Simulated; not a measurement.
# Quasiparticle gap of CF/CF/CF (chair multilayer)

Wanted: the fundamental gap of CF/CF/CF (chair multilayer) with a many-body correction, and what it costs.

Main program and level: unnamed code; PBEsol, then G0W0 on it, plane waves, PAW.

## Step 1: The starting structure

The cell holds 12 atoms: 6 C and 6 F. Cell: a = 2.610 Å, b = 2.610 Å, c = 57.600 Å, α = 90.0°, β = 90.0°, γ = 120.0°. Regions: layer 1 (CF), 4 atoms (2 C and 2 F); layer 2 (CF), 4 atoms (2 C and 2 F); layer 3 (CF), 4 atoms (2 C and 2 F). Vacuum lies along c.

As a file:

```cif
data_structure
_symmetry_space_group_name_H-M 'P 1'
_symmetry_Int_Tables_number 1
_cell_length_a 2.6100
_cell_length_b 2.6100
_cell_length_c 57.6000
_cell_angle_alpha 90.000
_cell_angle_beta 90.000
_cell_angle_gamma 120.000
_cell_volume 339.81
loop_
_atom_site_label
_atom_site_type_symbol
_atom_site_fract_x
_atom_site_fract_y
_atom_site_fract_z
_atom_site_occupancy
C1 C 0.33333 0.66667 0.40087 1
C2 C 0.66667 0.33333 0.39219 1
F3 F 0.33333 0.66667 0.42483 1
F4 F 0.66667 0.33333 0.36823 1
C5 C 0.33333 0.66667 0.50434 1
C6 C 0.66667 0.33333 0.49566 1
F7 F 0.33333 0.66667 0.52830 1
F8 F 0.66667 0.33333 0.47170 1
C9 C 0.33333 0.66667 0.60781 1
C10 C 0.66667 0.33333 0.59913 1
F11 F 0.33333 0.66667 0.63177 1
F12 F 0.66667 0.33333 0.57517 1
```

The start is a generated structure, not a measured one. The Coulomb interaction is cut off across the vacuum.

## Step 2: Relaxing the structure

Gaps follow bond lengths, so the structure is brought to rest first.

This step: DFT, PBEsol-D3(BJ), plane waves, PAW; PAW set soft_1.

input.yaml reads:

```yaml
crystal:
  lattice:
    - [2.61, 0.0, 0.0]
    - [-1.305, 2.2603263039, 0.0]
    - [0.0, 0.0, 57.6]
  atoms:
    - { symbol: C, position: [0.3333333333, 0.6666666667, 0.4008680555] }
    - { symbol: C, position: [0.6666666667, 0.3333333333, 0.3921875] }
    - { symbol: F, position: [0.3333333333, 0.6666666667, 0.4248263889] }
    - { symbol: F, position: [0.6666666667, 0.3333333333, 0.3682291667] }
    - { symbol: C, position: [0.3333333333, 0.6666666667, 0.5043402778] }
    - { symbol: C, position: [0.6666666667, 0.3333333333, 0.4956597222] }
    - { symbol: F, position: [0.3333333333, 0.6666666667, 0.5282986111] }
    - { symbol: F, position: [0.6666666667, 0.3333333333, 0.4717013889] }
    - { symbol: C, position: [0.3333333333, 0.6666666667, 0.6078125] }
    - { symbol: C, position: [0.6666666667, 0.3333333333, 0.5991319445] }
    - { symbol: F, position: [0.3333333333, 0.6666666667, 0.6317708333] }
    - { symbol: F, position: [0.6666666667, 0.3333333333, 0.5751736111] }
  periodic: [true, true, false]
kpoints:
  mp_grid: { grid: [9, 9, 1] }
hamiltonian:
  xc: pbesol
  dispersion: d3bj
  pseudopotentials: { kind: paw, paw: { folder: soft_1 }, xc_functional: pbe }
scf:
  occupations: { method: fermi_dirac, width: 0.02 }
relax:
  f_tol: 0.01
  max_steps: 100
  cell: {}
```

The run is started by

```console
> dft run input.yaml --threads 8 --pin off --max-ram 17510MiB --backend cpu --events-out ev --progress --plain --runs-dir out
```

Numbers of over 12 decimals in the logs are rounded to 6 here.

The log of the run:

```text
Engine: dft, aarch64-unknown-linux-gnu
Pseudopotentials: kind: paw
Pseudopotential: C, paw, valence charge 4, recommended cutoff 420 eV (normal), soft_1/C.paw
Pseudopotential: F, paw, valence charge 7, recommended cutoff 420 eV (normal), soft_1/F.paw
Functional definition: PBEsol
  exchange = pbesol_x
  correlation = pbesol_c
Crystal: 12 atoms, lattice volume = 339.808 Å³
Basis set: ecut = 420 eV, 6799 PW (Γ), exchange–correlation on 36×36×800 points (8 copies of the dense FFT grid, shifted against one another)
Bands: 45, of which v1, the nominal top of the filled ones, is band 33 counted from 1 (32 counted from 0)
Symmetry: 12 space group operations
Space group: P-3m1 (ITA 164), of the structure as read, at distance tolerance 7.0e-5 Å
k-points: 12 of 81
Non-local potential: C, projectors of the file, l = 0: 2, l = 1: 2, l = 2: 1
Non-local potential: F, projectors of the file, l = 0: 2, l = 1: 2, l = 2: 1
PAW form: soft (Blöchl's): semilocal exchange-correlation on the pseudo side does not see the compensation charge
PAW frozen core: C, regenerated for the run's functional, and the local potential with it (the file was generated under x = pbe(κ = 0.804, μ = 0.219515), c = pbe(β = 0.066725))
PAW frozen core: F, regenerated for the run's functional, and the local potential with it (the file was generated under x = pbe(κ = 0.804, μ = 0.219515), c = pbe(β = 0.066725))
PAW one-centre angular grid: C, 110 points (default); XC on 64 Gauss nodes
PAW one-centre angular grid: F, 110 points (default); XC on 64 Gauss nodes
Initial density: superposition of atomic densities (neutral atoms: chi_scale 0, normalization atom)
Initial wavefunctions: pseudopotential atomic-orbital guess
Functional: x = pbesol(κ = 0.804, μ = 0.123457), c = pbesol(β = 0.046)
SCF iter   1: F=—  HF=-6279.436402 eV  |F-HF|=—  |Δ(HF+E_count)|=         —  Δρ=6.71e-2  dr2=6.66e0  ethr=3.10e-3  ⟨swp⟩=10.2  Hψ=3345  notcnv=0  defer=4
preconditioner: auto → Resta (q_TF=auto, 2.076 Å⁻¹)  ε∞=1.8  [insulator: Δε(μ)=3.428 eV  Ē_g=18.596 eV  σ=0.020 eV  W_gap=1.00  n_scr=38 (ndim 8)  ℏωp=16.4 eV  f_vac=0.691  D(μ)=0.00/eV (n_scr^D=0)  ε∞_Penn≈1.8  vacuum switching on, ρ_ref=2.5e-2 e/Å³]
SCF iter   2: F=—  HF=-6277.664064 eV  |F-HF|=—  |Δ(HF+E_count)|=    1.77e0  Δρ=3.17e-2  dr2=1.21e0  ethr=3.10e-3  ⟨swp⟩=2.7  Hψ=1148  notcnv=0  defer=57
SCF iter   3: F=—  HF=-6277.412262 eV  |F-HF|=—  |Δ(HF+E_count)|=   2.52e-1  Δρ=1.24e-2  dr2=3.27e-1  ethr=1.84e-3  ⟨swp⟩=3.8  Hψ=1214  notcnv=0  defer=60
SCF iter   4: F=—  HF=-6277.343401 eV  |F-HF|=—  |Δ(HF+E_count)|=   6.89e-2  Δρ=1.60e-3  dr2=3.53e-3  ethr=4.95e-4  ⟨swp⟩=3.3  Hψ=1182  notcnv=0  defer=60
SCF iter   5: F=—  HF=-6277.343925 eV  |F-HF|=—  |Δ(HF+E_count)|=   5.24e-4  Δρ=3.10e-4  dr2=2.47e-4  ethr=5.35e-6  ⟨swp⟩=3.2  Hψ=1356  notcnv=0  defer=60
SCF iter   6: F=—  HF=-6277.343944 eV  |F-HF|=—  |Δ(HF+E_count)|=   1.86e-5  Δρ=2.06e-4  dr2=1.65e-4  ethr=3.74e-7  ⟨swp⟩=3.0  Hψ=1085  notcnv=0  defer=60
SCF iter   7: F=—  HF=-6277.343913 eV  |F-HF|=—  |Δ(HF+E_count)|=   3.10e-5  Δρ=7.40e-5  dr2=1.85e-5  ethr=2.49e-7  ⟨swp⟩=2.3  Hψ=666  notcnv=0  defer=60
SCF iter   8: F=—  HF=-6277.343908 eV  |F-HF|=—  |Δ(HF+E_count)|=   5.19e-6  Δρ=1.81e-5  dr2=1.10e-6  ethr=2.81e-8  ⟨swp⟩=3.0  Hψ=982  notcnv=0  defer=60
SCF iter   9: F=-6277.343908 eV  HF=-6277.343908 eV  |F-HF|=2.95e-8  |Δ(HF+E_count)|=   5.16e-8  Δρ=6.86e-6  dr2=7.97e-8  ethr=1.52e-10  ⟨swp⟩=5.3  Hψ=2941  notcnv=0
SCF 1 converged in 9 iterations: F = -6277.343908 eV  dr2 = 7.97e-8
  greatest PAW one-centre occupation: 0.933 electrons in one spin orbital (limit 2), on the F atom at site 7 (counted from 0), in its partial waves of l = 0
relax step   1: F+E_penalty+E_count = -6277.34390790 eV  Δ(F+E_penalty+E_count) = +0.000e0 eV  max|allowed force component| = 7.402e-1 eV/Å  Δτ_max = 0.0000 Å  P = -10.221 N/m  Ω = 339.808 Å³  fix = [c, alpha, beta]  reactions: c -0.000 N/m  (9 SCF iters, dr2 threshold 1.00e-7 eV, accepted)
[... from here on, the SCF cycles and remarks between the steps are left out ...]
relax step   2: F+E_penalty+E_count = -6277.42804961 eV  Δ(F+E_penalty+E_count) = -8.414e-2 eV  max|allowed force component| = 2.598e-1 eV/Å  Δτ_max = 0.0352 Å  P = -4.370 N/m  Ω = 335.103 Å³  energy of the carried Pulay correction = +7.069e-3 eV  fix = [c, alpha, beta]  reactions: c -0.000 N/m  (6 SCF iters, dr2 threshold 1.20e-6 eV, accepted)
relax step   3: F+E_penalty+E_count = -6277.44733082 eV  Δ(F+E_penalty+E_count) = -1.928e-2 eV  max|allowed force component| = 1.800e-2 eV/Å  Δτ_max = 0.0379 Å  P = +0.844 N/m  Ω = 331.039 Å³  energy of the carried Pulay correction = +1.326e-2 eV  fix = [c, alpha, beta]  reactions: c +0.000 N/m  (7 SCF iters, dr2 threshold 1.20e-6 eV, accepted)
relax step   4: F+E_penalty+E_count = -6277.44675390 eV  Δ(F+E_penalty+E_count) = +5.769e-4 eV  max|allowed force component| = 1.457e-2 eV/Å  Δτ_max = 0.0136 Å  P = +0.001 N/m  Ω = 331.723 Å³  energy of the carried Pulay correction = +1.221e-2 eV  fix = [c, alpha, beta]  reactions: c +0.000 N/m  (6 SCF iters, dr2 threshold 2.81e-7 eV, accepted)
relax step   5: F+E_penalty+E_count = -6277.44684911 eV  Δ(F+E_penalty+E_count) = -9.521e-5 eV  max|allowed force component| = 1.633e-3 eV/Å  Δτ_max = 0.0070 Å  P = -0.003 N/m  Ω = 331.715 Å³  energy of the carried Pulay correction = +1.222e-2 eV  fix = [c, alpha, beta]  reactions: c -0.000 N/m  (7 SCF iters, dr2 threshold 1.33e-8 eV, accepted)
relax step   6: F+E_penalty+E_count = -6277.44690742 eV  Δ(F+E_penalty+E_count) = -5.831e-5 eV  max|allowed force component| = 1.903e-2 eV/Å  Δτ_max = 0.0270 Å  P = -0.039 N/m  Ω = 331.733 Å³  energy of the carried Pulay correction = +1.219e-2 eV  fix = [c, alpha, beta]  reactions: c -0.000 N/m  (10 SCF iters, accepted)
relax step   7: F+E_penalty+E_count = -6277.44693757 eV  Δ(F+E_penalty+E_count) = -3.016e-5 eV  max|allowed force component| = 8.216e-3 eV/Å  Δτ_max = 0.0014 Å  P = -0.021 N/m  Ω = 331.727 Å³  energy of the carried Pulay correction = +1.220e-2 eV  fix = [c, alpha, beta]  reactions: c -0.000 N/m  (6 SCF iters, dr2 threshold 2.26e-8 eV, accepted)
relax step   8: F+E_penalty+E_count = -6277.43687368 eV  Δ(F+E_penalty+E_count) = +1.006e-2 eV  max|allowed force component| = 8.607e-3 eV/Å  Δτ_max = 0.0000 Å  P = -0.483 N/m  Ω = 331.727 Å³  fix = [c, alpha, beta]  reactions: c -0.000 N/m  stress off target by 4.83e-1 N/m on what of the cell is left free  SCF on the basis re-selected at this cell (its energy is not comparable with the rows above)  (7 SCF iters)
relax step   9: F+E_penalty+E_count = -6277.43751973 eV  Δ(F+E_penalty+E_count) = -6.460e-4 eV  max|allowed force component| = 6.104e-4 eV/Å  Δτ_max = 0.0007 Å  P = -0.011 N/m  Ω = 331.361 Å³  energy of the carried Pulay correction = +5.445e-4 eV  fix = [c, alpha, beta]  reactions: c -0.000 N/m  (5 SCF iters, dr2 threshold 9.19e-8 eV, accepted)
relax step  10: F+E_penalty+E_count = -6277.43701447 eV  Δ(F+E_penalty+E_count) = +5.053e-4 eV  max|allowed force component| = 5.505e-4 eV/Å  Δτ_max = 0.0000 Å  P = -0.023 N/m  Ω = 331.361 Å³  fix = [c, alpha, beta]  reactions: c -0.000 N/m  stress off target by 2.32e-2 N/m on what of the cell is left free  SCF on the basis re-selected at this cell (its energy is not comparable with the rows above)  (6 SCF iters)
basis re-selected at this cell: Δ(F+E_penalty+E_count) = +5.053e-4 eV, ΔP = -0.012 N/m vs the last step (what re-selecting the basis moved, of the pressure what is left beyond the Pulay correction that the steps carried, after the strain that the cell walked since its last selection, with what the two solves' SCF thresholds leave and, on support functions, any second-order correction that the steps lacked; it is no m [...]
SCF converged after 6 iterations
Free energy (F): -6277.437014 eV
Harris-Foulkes:  -6277.437014 eV  (|F-HF|=5.82e-11)
Internal energy: -6277.437014 eV  (E = F + TS)
E sigma→0 (E₀):  -6277.437014 eV
Fermi energy:    -6.101151 eV
--- Per-component energies (eV) ---
  E_band       = -1149.129848
  E_kinetic    = 1708.056843
  E_local      = -597896.127534  (includes V_loc(G=0)·N_el)
  E_nonlocal   = 662.779531
  E_hartree    = 297892.564791
  E_xc         = -731.828048
  E_vxc        = -929.498644  (∫ρ·V_xc dr)
  E_paw        = -1762.445823  (= ΣΔE_a)
  E_vpaw       = -479.474109  (= ΣTr[D̂ρ^β])
  E_aug_tail   = 0.004152  (compensation charges beyond the density's cutoff)
  E_ewald      = 293849.788101
  E_disp       = -0.610286  (pairwise vdW)
  E_core_change = 0.381259  (= ΣΔE_core)
  E_smearing   = -0.000000  (= −TS)
  E_closure    = -0.000000  (closes the sum)
  Σ components = -6277.437014   (vs F -6277.437014, Δ=0.00e0)
--- Forces (eV/Å), atoms counted from 1 ---
  atom   1  C     -0.00000000    -0.00000000    -0.00029341
  atom   2  C      0.00000000     0.00000000     0.00055052
  atom   3  F      0.00000000     0.00000000     0.00036681
  atom   4  F     -0.00000000    -0.00000000    -0.00032350
  atom   5  C     -0.00000000    -0.00000000    -0.00034854
  atom   6  C      0.00000000     0.00000000     0.00034854
  atom   7  F      0.00000000     0.00000000     0.00037038
  atom   8  F     -0.00000000    -0.00000000    -0.00037038
  atom   9  C     -0.00000000    -0.00000000    -0.00055052
  atom  10  C      0.00000000     0.00000000     0.00029341
  atom  11  F      0.00000000     0.00000000     0.00032350
  atom  12  F     -0.00000000    -0.00000000    -0.00036681
  max |Σ_I F_I| component: 6.48e-17 eV/Å
--- 2D stress c σ (N/m, compression-positive) ---
       -0.023180      -0.000000      -0.000000
       -0.000000      -0.023180       0.000000
       -0.000000       0.000000      -0.000000
  P = ½ c Tr σ = -0.0232 N/m
--- Relaxed structure (8 steps of the walk, 8 accepted, 2 SCFs on fresh bases) ---
  F+E_penalty+E_count = -6277.43701447 eV   max|allowed force component| = 5.505e-4 eV/Å   (the final SCF, on the basis selected at the relaxed cell)
  cell:  # Å, volume = 331.3611 Å³
    - [2.577355, 0.0, 0]
    - [-1.288677, 2.232055, 0]
    - [0, 0, 57.6]
  atoms:
    - { symbol: C, position: [0.333333, 0.666667, 0.402530] }
    - { symbol: C, position: [0.666667, 0.333333, 0.393967] }
    - { symbol: F, position: [0.333333, 0.666667, 0.426197] }
    - { symbol: F, position: [0.666667, 0.333333, 0.370295] }
    - { symbol: C, position: [0.333333, 0.666667, 0.504280] }
    - { symbol: C, position: [0.666667, 0.333333, 0.495720] }
    - { symbol: F, position: [0.333333, 0.666667, 0.527947] }
    - { symbol: F, position: [0.666667, 0.333333, 0.472053] }
    - { symbol: C, position: [0.333333, 0.666667, 0.606033] }
    - { symbol: C, position: [0.666667, 0.333333, 0.597470] }
    - { symbol: F, position: [0.333333, 0.666667, 0.629705] }
    - { symbol: F, position: [0.666667, 0.333333, 0.573803] }
```

Elapsed: 17 s, on 8 threads of Arm Neoverse V1, shared host; peak memory 1 GiB; 2.1 min of CPU time.

The steps of the relaxation:

```
step  energy less that of the first step (eV)  largest force component (eV/Å)  volume (Å³)
   1                                   0.0000                          0.7402       339.81
   2                                  -0.0841                          0.2598       335.10
   3                                  -0.1034                          0.0180       331.04
   4                                  -0.1028                          0.0146       331.72
   5                                  -0.1029                          0.0016       331.71
   6                                  -0.1030                          0.0190       331.73
   7                                  -0.1030                          0.0082       331.73
  8*                                  -0.0930                          0.0086       331.73
   9                                  -0.0936                          0.0006       331.36
 10*                                  -0.0931                          0.0006       331.36
```

Relaxation steps marked * repeat the geometry before them on a plane-wave basis chosen anew for their cell, so energy and pressure can jump there.

Forces are held to the 12 operations that the run works with; a distortion that breaks them can't arise in this run.

```
cell as run  before  after  change
      a (Å)   2.610  2.577  -1.3 %
      b (Å)   2.610  2.577  -1.3 %
```

The atoms that moved most (Å, along periodic axes as changes of fractional coordinates times the final cell, across vacuum about the mean position):

```
atom     dx     dy      dz  length
  F4  0.000  0.000   0.119   0.119
 F11  0.000  0.000  -0.119   0.119
  C9  0.000  0.000  -0.102   0.102
  C2  0.000  0.000   0.102   0.102
 C10  0.000  0.000  -0.096   0.096
  C1  0.000  0.000   0.096   0.096
  F3  0.000  0.000   0.079   0.079
 F12  0.000  0.000  -0.079   0.079
```

(Part 1 of 2 ends here.)

[Paths, hosts, dates, memory and timing lines, banners, echoed tables and standing remarks are left out of the program output.]

[Logs are printed without paths, hosts, clocks, repeated set-up lines and the standing remarks that a program may print on its own settings, such as how far it seeks lower states.]

[Runs of the session that timed out or met a known fault of the program may be left out.]

[Cells called generated may have been cut or substituted from an entry of the Crystallography Open Database or the Materials Project.]

[Hosts, paths, dates, database ids (printed as entryN), source tags and the programs' standing remarks are cut or masked in the printed files.]
